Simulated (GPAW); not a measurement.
# How thick a slab does the inner potential of TePb need?

Question: V₀ needs a vacuum level, so it comes from a slab, whose two surfaces leave a term that should fall as 1/t. What is the thick-slab limit for TePb, normal [001], a = 6.560 Å?

Unrelaxed slabs, PBE, 500 eV, 3×3×1 k-points, Fermi–Dirac width 0.02 eV, 6 Å of vacuum on each side. All densities: GPAW, PBE, all-electron density rebuilt from PAW, static atoms, no spin–orbit coupling; “free” means superposed spherical PBE atoms. Free atoms give 16.36 V at any thickness. Times are on shared hosts.

| atoms | t (Å) | x = 10 Å/t | V₀ (V) | time |
| --- | --- | --- | --- | --- |
| 8 | 6.56 | 1.5244 | 15.249 | 21 s on 4 cores |
| 24 | 19.68 | 0.5081 | 15.433 | 3.9 min on 4 cores |
| 32 | 26.24 | 0.3811 | 15.412 | 24 min on 4 cores |

**Problem.** Fit V₀ against x, predict the slab of 13.12 Å and give the limit x → 0.

Least squares by hand for V₀ = A + B·x, n = 3: Σx = 2.41360, Σy = 46.0940, Σx² = 2.727198, Σxy = 36.9606. B = (nΣxy − ΣxΣy)/(nΣx² − (Σx)²) = -0.1573, A = (Σy − BΣx)/n = 15.4912. Residuals: -0.002, +0.022, -0.019 V.

At x = 0.7622 the line gives 15.371 V.

The withheld run gives 15.399 V: the line misses by -0.028 V, on a range of 0.184 V across the series. Its full row: atoms 16, t (Å) 13.12, x = 10 Å/t 0.7622, V₀ (V) 15.399, time 2.3 min on 4 cores.

The limit is A = 15.49 V, -5 % from free atoms. The thinnest slab is 0.24 V from it and the thickest 0.08 V. The points scatter about the line by up to 0.03 V on a range of 0.18 V, so a 1/t law describes them poorly (they aren't monotonic in t), and the limit is uncertain by at least that much; the two thickest slabs differ by 0.02 V. The limit still holds the dipole of these unrelaxed faces.

Wall times in the study that this comes from, which may hold more runs than are used here (GPAW, PBE, TePb), on shared hosts:

| run | atoms | k-mesh | cutoff | hardware | runs | wall time |
| --- | --- | --- | --- | --- | --- | --- |
| SCF and density | 2 | 6×6×6 | 600 eV | 4 MPI ranks of Arm Neoverse V2 | 1 | 6.1 s |
| slab of the crystal | – | 3×3×1 | 500 eV | 4 MPI ranks of Arm Neoverse V2 | 2 | 21 s to 3.9 min each |
| slab of the crystal | – | 3×3×1 | 500 eV | 4 MPI ranks of Arm Neoverse N1 | 2 | 2.3 to 24 min each |
